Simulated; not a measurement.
## Stack of Hf2COF MXene under Hf2NOS MXene, upper layer turned by 180° in a perpendicular field

The cell holds 10 atoms: 1 F, 4 Hf, 1 C, 2 O, 1 S and 1 N. Cell: a = 3.223 Å, b = 3.223 Å, c = 30.688 Å, α = 90.0°, β = 90.0°, γ = 120.0°. Regions: layer 1: Hf2COF MXene, 5 atoms (1 F, 2 Hf, 1 C and 1 O); layer 2: Hf2NOS MXene, 5 atoms (1 S, 2 Hf, 1 N and 1 O). Vacuum lies along c.

```
method                                        : plane-wave DFT, LDA, built-in PAW (and 3 further levels or steps)
program                                       : unnamed code
settings of one run                           : cutoff 420 eV, 18×18×1 k-mesh, Fermi-Dirac occupations, smearing width 0.05 eV, 2 layers, stack of Hf2COF MXene under Hf2NOS MXene, upper layer turned by 180°, PAW set soft 2
cost                                          : 10 runs, 17 min in all on 4 threads of Intel Xeon Platinum 8375C at 2.90GHz (Ice Lake), shared host (the runs of this entry)
notes                                         : The program’s warnings: xc potential rough in thin density. There is no gap over 0.03 eV, with or without the field. The first relaxation ran with spin and lost its moment, and the later runs have none; other magnetic states were not tried. Spin-orbit coupling is left out, which matters for the bands of elements this heavy. The MXene’s terminations sit over the metal atoms of its far layer; the site over carbon or nitrogen, which some compounds prefer, was not run.
gap without field                             : none
work function, upper face                     : 4.79 eV
step between the vacuum levels                : 1.42 eV
equivalent conductor thickness, atoms held    : 13.4 Å
equivalent conductor thickness, atoms relaxed : 13.9 Å
```

The induced dipole equals that of a perfect conductor 13.41 Å thick, while the outer atoms lie 12.69 Å apart. The two faces differ: the vacuum level above lies 1.42 eV higher than the one below.

[Logs are printed without paths, hosts, clocks, repeated set-up lines and the standing remarks that a program may print on its own settings, such as how far it seeks lower states.]

[Hosts, paths, dates, database ids (printed as entryN), source tags and the programs' standing remarks are cut or masked in the printed files.]

[Maps of the electrostatic potential energy from the program leave out the sawtooth potential of an applied field or a dipole correction, so their vacuum need not be flat; planar profiles and work functions include it.]
